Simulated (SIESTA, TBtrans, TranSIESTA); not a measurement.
# Transport through Pb(111) with the stacking steps - + + -, part 3 of 5

A study of how the conductance of Pb(111) with the stacking steps - + + - changes with the level of theory. The current runs along the third cell vector; the first and last atoms are layers of the leads.

SIESTA 5.4.2, TranSIESTA 5.4.2 and TBtrans 5.4.2; PBE, numerical atomic orbitals (DZP), PseudoDojo norm-conserving files converted to PSML; other levels are named step by step (the session's first sound run).

So far, transmission at the Fermi level: step 4 (transmission at zero bias, case PBE, DZP) 1.06; step 6 (T(E) at 0 V, case basis TZP, energy shift 0.002 Ry) 1.04. Also open channels of the lead: step 4 1.23.

**8. Transmission at zero bias, case basis SZ**

This step: PBE, numerical atomic orbitals (SZ), PseudoDojo norm-conserving files converted to PSML; open system by non-equilibrium Green functions (TBtrans 5.4.2).

TBT.fdf reads:

```
TS.Voltage 0 eV
%block TBT.k
  14 0 0 0.0
  0 14 0 0.0
  0 0 1 0.0
%endblock TBT.k
%block TBT.Contour.line
  from -1.02 eV to 1.02 eV
  delta 0.04 eV
  method mid-rule
%endblock TBT.Contour.line
TBT.T.Bulk true
TBT.DOS.Gf true
TBT.T.Eig 0
TBT.Elecs.Eta 0.0001 eV
%include DEV.fdf
```

Launch:

```console
$ OMP_NUM_THREADS=1 mpirun -n 4 tbtrans TBT.fdf > sz.tbt0.out
```

Log:

```text
[set-up: chosen lines alone; mixer, timer, moment and ruler lines and repeats of a warning are left out throughout]
                           *  WELCOME TO TBtrans  *
reinit: Reading from file TBT.fdf
reinit: System Label: DEV
tbt: Number of transport k-points = 100
tbt: Electronic temperature (reference)             =  300.0000 K
tbt: No applied bias
tbt:           >> Electrodes <<
tbt: >> Left
tbt:   Chemical shift                               =    0.000000 eV
tbt:   Electronic temperature                       =  300.000000 K
[...]
tbt:   Electronic temperature                       =  300.000000 K
tbt:   Electrode self-energy imaginary Eta          =  0.1000E-03 eV
ts:              >> TBtrans contour <<
 Left principal cell is perfect!
 Right principal cell is perfect!
Region (10): [A]-device
  [ 4 -- 13 ]
  [ 1 -- 3 ]
  [ 4 -- 5 ]
  [ 14 -- 16 ]
  [ 12 -- 13 ]
Region (6): [TRI] device region
tbt: [memory] sum of electrode and sparse: 0.989 MB
tbt: Estimated file size of DEV.TBT.nc: 2.867 MB
[...]
Currents (ensure entire Fermi function window):
Left -> Right, V [V] / I [A]:  0.00000     V /  0.00000     A
Left -> Right, V [V] / P [W]:  0.00000     V /  0.00000     W
```

Run time: 9.6 s. Hardware: 4 MPI ranks of Arm Neoverse N1, shared host; peak memory 0.19 GiB.

One spin. Transmission against energy, zero at the Fermi level:

energy (eV), transmission and a bar from the least value:
```
   -1.000       0.94 ####
   -0.920       0.94 ####
   -0.800       1.00 #############
   -0.720       1.00 ##############
   -0.640       1.11 ##############################
   -0.600       1.06 #######################
   -0.520       1.07 ########################
   -0.440       1.05 #####################
   -0.320       0.99 ############
   -0.240       1.03 ##################
   -0.160       1.01 ###############
   -0.040       1.03 ##################
    0.000       1.10 ############################
    0.040       1.09 ###########################
    0.160       1.02 #################
    0.240       1.02 #################
    0.320       1.03 ##################
    0.440       1.01 ###############
    0.520       1.03 ###################
    0.600       0.98 ###########
    0.720       0.91 
    0.800       0.93 ###
    0.920       0.98 ###########
    1.000       1.04 ####################
```

The conductance is 1.07 G0, 2.6 % over that of the case PBE, DZP. Per area that is a resistance of 0.00133 Ω µm², or 0.214 fΩ m² once the contact resistance of the lead's 1.270 channels (thermal mean) is taken off.

**9. Self-consistent junction, 0 V, case periodic cell**

This step: PBE, numerical atomic orbitals (DZP), PseudoDojo norm-conserving files converted to PSML; periodic run of the junction (SIESTA 5.4.2).

Changed here: periodic cell. A periodic run needs no contour and no self-energies in its cycle; at zero bias it agrees with the open one where the leads screen well.

DEV.fdf reads:

```
SystemLabel DEV
NumberOfAtoms 16
NumberOfSpecies 1
%block ChemicalSpeciesLabel
  1 82 Pb
%endblock ChemicalSpeciesLabel
LatticeConstant 1.0 Ang
%block LatticeVectors
  3.556747 0.000000 0.000000
  1.778374 3.080233 0.000000
  0.000000 0.000000 46.465150
%endblock LatticeVectors
AtomicCoordinatesFormat Ang
%block AtomicCoordinatesAndAtomicSpecies
  0.000000 0.000000 1.452036 1
  1.778374 1.026744 4.356108 1
  3.556747 2.053489 7.260180 1
  0.000000 0.000000 10.164251 1
  1.778374 1.026744 13.068323 1
  3.556747 2.053489 15.972395 1
  1.778374 1.026744 18.876467 1
  3.556747 2.053489 21.780539 1
  0.000000 0.000000 24.684611 1
  3.556747 2.053489 27.588683 1
  0.000000 0.000000 30.492754 1
  1.778374 1.026744 33.396826 1
  3.556747 2.053489 36.300898 1
  0.000000 0.000000 39.204970 1
  1.778374 1.026744 42.109042 1
  3.556747 2.053489 45.013114 1
%endblock AtomicCoordinatesAndAtomicSpecies
XC.Functional GGA
XC.Authors PBE
PAO.BasisSize DZP
PAO.EnergyShift 0.01 Ry
PAO.SplitNorm 0.15
Mesh.Cutoff 250 Ry
ElectronicTemperature 300 K
Spin non-polarized
MaxSCFIterations 200
SCF.MustConverge true
SCF.DM.Tolerance 0.0001
SCF.H.Tolerance 0.001 eV
SCF.Mixer.Method Pulay
SCF.Mixer.Weight 0.05
SCF.Mixer.History 10
WriteMullikenPop 1
%block kgrid.MonkhorstPack
  8 0 0 0.0
  0 8 0 0.0
  0 0 2 0.0
%endblock kgrid.MonkhorstPack
%block TS.Elecs
  Left
  Right
%endblock TS.Elecs
%block TS.Elec.Left
  HS ELEC.TSHS
  DM-init bulk
  chemical-potential Left
  semi-inf-direction -A3
  electrode-position 1
  bulk true
  Eta 0.0001 eV
  Out-of-core true
  tbt.Out-of-core false
%endblock TS.Elec.Left
%block TS.Elec.Right
  HS ELEC.TSHS
  DM-init bulk
  chemical-potential Right
  semi-inf-direction +A3
  electrode-position end -1
  bulk true
  Eta 0.0001 eV
  Out-of-core true
  tbt.Out-of-core false
%endblock TS.Elec.Right
%block TS.ChemPots
  Left
  Right
%endblock TS.ChemPots
%block TS.ChemPot.Left
  mu V/2
  contour.eq
    begin
      C-Left
      T-Left
    end
%endblock TS.ChemPot.Left
%block TS.Contour.C-Left
  part circle
  from -40.0 eV + V/2 to -10 kT + V/2
  points 25
  method g-legendre
%endblock TS.Contour.C-Left
%block TS.Contour.T-Left
  part tail
  from prev to inf
  points 10
  method g-fermi
%endblock TS.Contour.T-Left
%block TS.ChemPot.Right
  mu -V/2
  contour.eq
    begin
      C-Right
      T-Right
    end
%endblock TS.ChemPot.Right
%block TS.Contour.C-Right
  part circle
  from -40.0 eV - V/2 to -10 kT - V/2
  points 25
  method g-legendre
%endblock TS.Contour.C-Right
%block TS.Contour.T-Right
  part tail
  from prev to inf
  points 10
  method g-fermi
%endblock TS.Contour.T-Right
TS.Elecs.Neglect.Principal true
TS.Contours.Eq.Pole 2.5 eV
%block TS.Contours.nEq
  neq
%endblock TS.Contours.nEq
%block TS.Contour.nEq.neq
  part line
  from -|V|/2 - 5 kT to |V|/2 + 5 kT
  delta 0.02 eV
  method mid-rule
%endblock TS.Contour.nEq.neq
Diag.ParallelOverK true
SaveElectrostaticPotential true
DM.UseSaveDM true
SolutionMethod diagon
TS.HS.Save true
```

Launch:

```console
$ OMP_NUM_THREADS=1 mpirun -n 4 siesta DEV.fdf > periodic.scf0.out
```

Log:

```text
[...]
initatomlists: Number of atoms, orbitals, and projectors:     16   288   288
siesta: k-grid: Number of k-points = 77
Attempting to read DM from file... Failed...
InitMesh: MESH = 30 x 30 x 450 = 405000
[...]
iscf     Eharris(eV)        E_KS(eV)     FreeEng(eV)     dDmax    Ef(eV) dHmax(eV)
[...]
scf:   14   -30630.200575   -30630.200588   -30630.220310  0.000441 -3.207742  0.003761
   scf:   15   -30630.200586   -30630.200587   -30630.220311  0.000019 -3.207912  0.001802
   scf:   16   -30630.200584   -30630.200586   -30630.220312  0.000030 -3.208225  0.001489
   scf:   17   -30630.200589   -30630.200587   -30630.220313  0.000065 -3.208287  0.000509
[...]
SCF Convergence by DM+H criterion
max |DM_out - DM_in|         :     0.0000650151
max |H_out - H_in|      (eV) :     0.0005093870
SCF cycle converged after 17 iterations
siesta:         Total =  -30630.200587
siesta:         Fermi =      -3.208287
Job completed
```

The job ended after 88 s (4 MPI ranks; peak memory 0.96 GiB).

Counted from each run's Fermi level, the end layer's on-site energies lie 0.0076 eV from those of the bulk electrode, a small step on average.

**10. T(E) at 0 V, case periodic cell**

This step: PBE, numerical atomic orbitals (DZP), PseudoDojo norm-conserving files converted to PSML; Hamiltonian of the periodic cell between leads' self-energies (TBtrans 5.4.2).

TBT.fdf, as its differences from that of step 8:

```diff
@@ -1,2 +1,3 @@
 TS.Voltage 0 eV
+TBT.HS DEV.TSHS
 %block TBT.k
```

Launch:

```console
$ OMP_NUM_THREADS=1 mpirun -n 4 tbtrans TBT.fdf > periodic.tbt0.out
```

Log:

```text
[set-up: chosen lines alone; mixer, timer, moment and ruler lines and repeats of a warning are left out throughout]
                           *  WELCOME TO TBtrans  *
reinit: Reading from file TBT.fdf
reinit: System Label: DEV
tbt: Number of transport k-points = 100
tbt: Electronic temperature (reference)             =  300.0000 K
tbt: No applied bias
tbt:           >> Electrodes <<
tbt: >> Left
tbt:   Chemical shift                               =    0.000000 eV
tbt:   Electronic temperature                       =  300.000000 K
[...]
tbt:   Electronic temperature                       =  300.000000 K
tbt:   Electrode self-energy imaginary Eta          =  0.1000E-03 eV
ts:              >> TBtrans contour <<
 Left principal cell is perfect!
 Right principal cell is perfect!
Region (10): [A]-device
  [ 4 -- 13 ]
  [ 1 -- 3 ]
  [ 4 -- 5 ]
  [ 14 -- 16 ]
  [ 12 -- 13 ]
Region (6): [TRI] device region
tbt: [memory] sum of electrode and sparse: 5.883 MB
tbt: Estimated file size of DEV.TBT.nc: 5.669 MB
[...]
Currents (ensure entire Fermi function window):
Left -> Right, V [V] / I [A]:  0.00000     V /  0.00000     A
Left -> Right, V [V] / P [W]:  0.00000     V /  0.00000     W
```

The job ended after 48 s (4 MPI ranks; peak memory 0.2 GiB).

One spin. Table of transmission by energy, zero at the Fermi level:

```
energy (eV)  transmission
     -1.000         0.921
     -0.920         0.930
     -0.800         0.950
     -0.720         0.958
     -0.600         0.990
     -0.520          1.04
     -0.440          1.04
     -0.320          1.00
     -0.240         0.998
     -0.200          1.02
     -0.160          1.01
     -0.040         0.991
      0.000          1.05
      0.040          1.07
      0.160          1.02
      0.240          1.02
      0.320          1.02
      0.360          1.03
      0.440          1.01
      0.520          1.04
      0.600         0.985
      0.720         0.909
      0.800         0.978
      0.920          1.09
      1.000          1.13
```

The conductance is 1.03 G0, within 0.5 % of that of the case PBE, DZP. Per area that is a resistance of 0.00137 Ω µm², or 0.233 fΩ m² once the contact resistance of the lead's 1.248 channels (thermal mean) is taken off.

**11. The junction at zero bias, case basis SZP**

This step: PBE, numerical atomic orbitals (SZP), PseudoDojo norm-conserving files converted to PSML; open system by non-equilibrium Green functions (TranSIESTA 5.4.2).

Changed here: basis SZP. A smaller basis is cheaper as a rule and a larger one more complete; the conductance shows what that is worth. The electrode was run again at this level first.

DEV.fdf, as its differences from that of step 9:

```diff
@@ -33,3 +33,3 @@
 XC.Authors PBE
-PAO.BasisSize DZP
+PAO.BasisSize SZP
 PAO.EnergyShift 0.01 Ry
@@ -41,4 +41,6 @@
 SCF.MustConverge true
-SCF.DM.Tolerance 0.0001
-SCF.H.Tolerance 0.001 eV
+SCF.DM.Tolerance 0.002
+SCF.H.Tolerance 0.03 eV
+TS.SCF.DM.Tolerance 0.0001
+TS.SCF.H.Tolerance 2.205e-04 Ry
 SCF.Mixer.Method Pulay
@@ -136,3 +138,5 @@
 DM.UseSaveDM true
-SolutionMethod diagon
-TS.HS.Save true
+SolutionMethod transiesta
+TS.Voltage 0 eV
+TS.SCF.dQ.Converge false
+TS.Contours.nEq.Eta 0.005 eV
```

Launch:

```console
$ OMP_NUM_THREADS=1 mpirun -n 4 siesta DEV.fdf > szp.scf0.out
```

Log:

```text
[...]
initatomlists: Number of atoms, orbitals, and projectors:     16   224   288
siesta: k-grid: Number of k-points = 77
ts: Voltage                                         =    0.0000 Volts
Attempting to read DM, EDM from TSDE file... Failed...
Attempting to read DM from file... Failed...
InitMesh: MESH = 30 x 30 x 450 = 405000
[...]
iscf     Eharris(eV)        E_KS(eV)     FreeEng(eV)     dDmax    Ef(eV) dHmax(eV)
[...]
ts-scf:   11   -33899.444338   -33899.441175   -33899.441175  0.000130 -3.641376  0.004561
[...]
ts-scf:   13   -33899.438934   -33899.439111   -33899.439111  0.000018 -3.641376  0.005195
ts-q:   139.576    41.575     0.426    41.575     0.424  0.661E-03
ts-scf:   14   -33899.437875   -33899.438504   -33899.438504  0.000037 -3.641376  0.001678
[...]
SCF Convergence by DM+H criterion
max |DM_out - DM_in|         :     0.0000370346
max |H_out - H_in|      (eV) :     0.0016782487
     Q(TS) - Q(dev)          :     0.0006611971
SCF cycle converged after 14 iterations
Total charge                  [Q]  :    224.00066
Excess charge                [dQ]  :  6.61197E-04
siesta:         Total =  -30628.909047
siesta:         Fermi =      -3.641376
Job completed
```

The job ended after 79 s (4 MPI ranks; peak memory 0.87 GiB).

The open region is not held to a fixed charge; it ends 6.6e-4 electron over neutrality, which is small.

**12. T(E) at 0 V, case basis SZP**

This step: PBE, numerical atomic orbitals (SZP), PseudoDojo norm-conserving files converted to PSML; open system by non-equilibrium Green functions (TBtrans 5.4.2).

TBT.fdf, as its differences from that of step 10:

```diff
@@ -1,3 +1,2 @@
 TS.Voltage 0 eV
-TBT.HS DEV.TSHS
 %block TBT.k
```

Launch:

```console
$ OMP_NUM_THREADS=1 mpirun -n 4 tbtrans TBT.fdf > szp.tbt0.out
```

Log:

```text
[set-up: chosen lines alone; mixer, timer, moment and ruler lines and repeats of a warning are left out throughout]
                           *  WELCOME TO TBtrans  *
reinit: Reading from file TBT.fdf
reinit: System Label: DEV
tbt: Number of transport k-points = 100
tbt: Electronic temperature (reference)             =  300.0000 K
tbt: No applied bias
tbt:           >> Electrodes <<
tbt: >> Left
tbt:   Chemical shift                               =    0.000000 eV
tbt:   Electronic temperature                       =  300.000000 K
[...]
tbt:   Electronic temperature                       =  300.000000 K
tbt:   Electrode self-energy imaginary Eta          =  0.1000E-03 eV
ts:              >> TBtrans contour <<
 Left principal cell is perfect!
 Right principal cell is perfect!
Region (10): [A]-device
  [ 4 -- 13 ]
  [ 1 -- 3 ]
  [ 4 -- 5 ]
  [ 14 -- 16 ]
  [ 12 -- 13 ]
Region (6): [TRI] device region
tbt: [memory] sum of electrode and sparse: 3.602 MB
tbt: Estimated file size of DEV.TBT.nc: 4.424 MB
[...]
Currents (ensure entire Fermi function window):
Left -> Right, V [V] / I [A]:  0.00000     V /  0.00000     A
Left -> Right, V [V] / P [W]:  0.00000     V /  0.00000     W
```

It took 25 s on 4 MPI ranks; peak memory 0.2 GiB.

One spin. Table of transmission by energy, zero at the Fermi level:

```
energy (eV)  transmission
     -1.000         0.929
     -0.920         0.937
     -0.880         0.932
     -0.800         0.958
     -0.720         0.947
     -0.640          1.02
     -0.600          1.01
     -0.520          1.04
     -0.480          1.04
     -0.440          1.04
     -0.360          1.02
     -0.320          1.00
     -0.240          1.01
     -0.200          1.02
     -0.160          1.00
     -0.120          1.00
     -0.040         1.000
      0.000          1.07
      0.040          1.07
      0.120          1.03
      0.160          1.02
      0.240          1.02
      0.320          1.03
      0.360          1.03
      0.440          1.01
      0.520          1.05
      0.600         0.980
      0.640         0.981
      0.720         0.910
      0.800         0.984
      0.880          1.08
      0.920          1.09
      1.000          1.12
```

The conductance is 1.04 G0, within 0.5 % of that of the case PBE, DZP. Per area that is a resistance of 0.00136 Ω µm², or 0.224 fΩ m² once the contact resistance of the lead's 1.248 channels (thermal mean) is taken off.

**13. The ladder of levels**

This step: transmission of one junction over levels of basis, functional and code, with cost (SIESTA post-processed).

The levels are set side by side. They share one geometry, unless a row names other leads, so they differ by the settings that each row names.

Times from shared hosts. Ladder, by row:

```
                           level  program  T at E_F, sum over listed spins  conductance (G0)  r.m.s. of T(E) from the first row  core-minutes, all zero-bias steps
                        PBE, DZP  TBtrans                            1.062             1.038                                  0                               12.8
basis TZP, energy shift 0.002 Ry  TBtrans                            1.038             1.025                            0.01491                              51.21
                        basis SZ  TBtrans                            1.096             1.065                            0.04633                               2.68
                   periodic cell  TBtrans                            1.048             1.035                           0.006744                               9.66
                       basis SZP  TBtrans                            1.066             1.042                           0.004249                               7.45
```

1e-10 stands for smaller values and for energies where a level's lead has no channel. Transmission against energy, zero at the Fermi level:

```
energy (eV)  PBE, DZP  basis TZP, energy shift 0.002 Ry  basis SZ  periodic cell  basis SZP
     -1.000     0.926                             0.921     0.935          0.921      0.929
     -0.840     0.933                             0.926     0.963          0.924      0.936
     -0.720     0.946                             0.934      1.00          0.958      0.947
     -0.560      1.04                              1.03      1.06           1.03       1.04
     -0.520      1.04                              1.03      1.07           1.04       1.04
     -0.440      1.04                              1.03      1.05           1.04       1.04
     -0.280     0.976                             0.973      1.03          0.974      0.978
     -0.200      1.02                              1.01      1.02           1.02       1.02
     -0.160      1.00                              1.00      1.01           1.01       1.00
      0.000      1.06                              1.04      1.10           1.05       1.07
      0.040      1.06                              1.06      1.09           1.07       1.07
      0.160      1.02                              1.03      1.02           1.02       1.02
      0.280      1.02                              1.02      1.02           1.02       1.02
      0.440      1.01                              1.01      1.01           1.01       1.01
      0.520      1.04                              1.03      1.03           1.04       1.05
      0.560      1.02                             0.978      1.03           1.03       1.02
      0.720     0.911                             0.913     0.911          0.909      0.910
      0.840      1.01                             0.996     0.916          0.999       1.01
      1.000      1.13                              1.08      1.04           1.13       1.12
```

(Continued in part 4 of 5.)

[Logs are printed without paths, hosts, clocks, repeated set-up lines and the standing remarks that a program may print on its own settings, such as how far it seeks lower states.]

[Hosts, paths, dates, database ids (printed as entryN), source tags and the programs' standing remarks are cut or masked in the printed files.]

[The hand estimate by Mott's formula is printed only where it lies within 25 % of the full integral.]
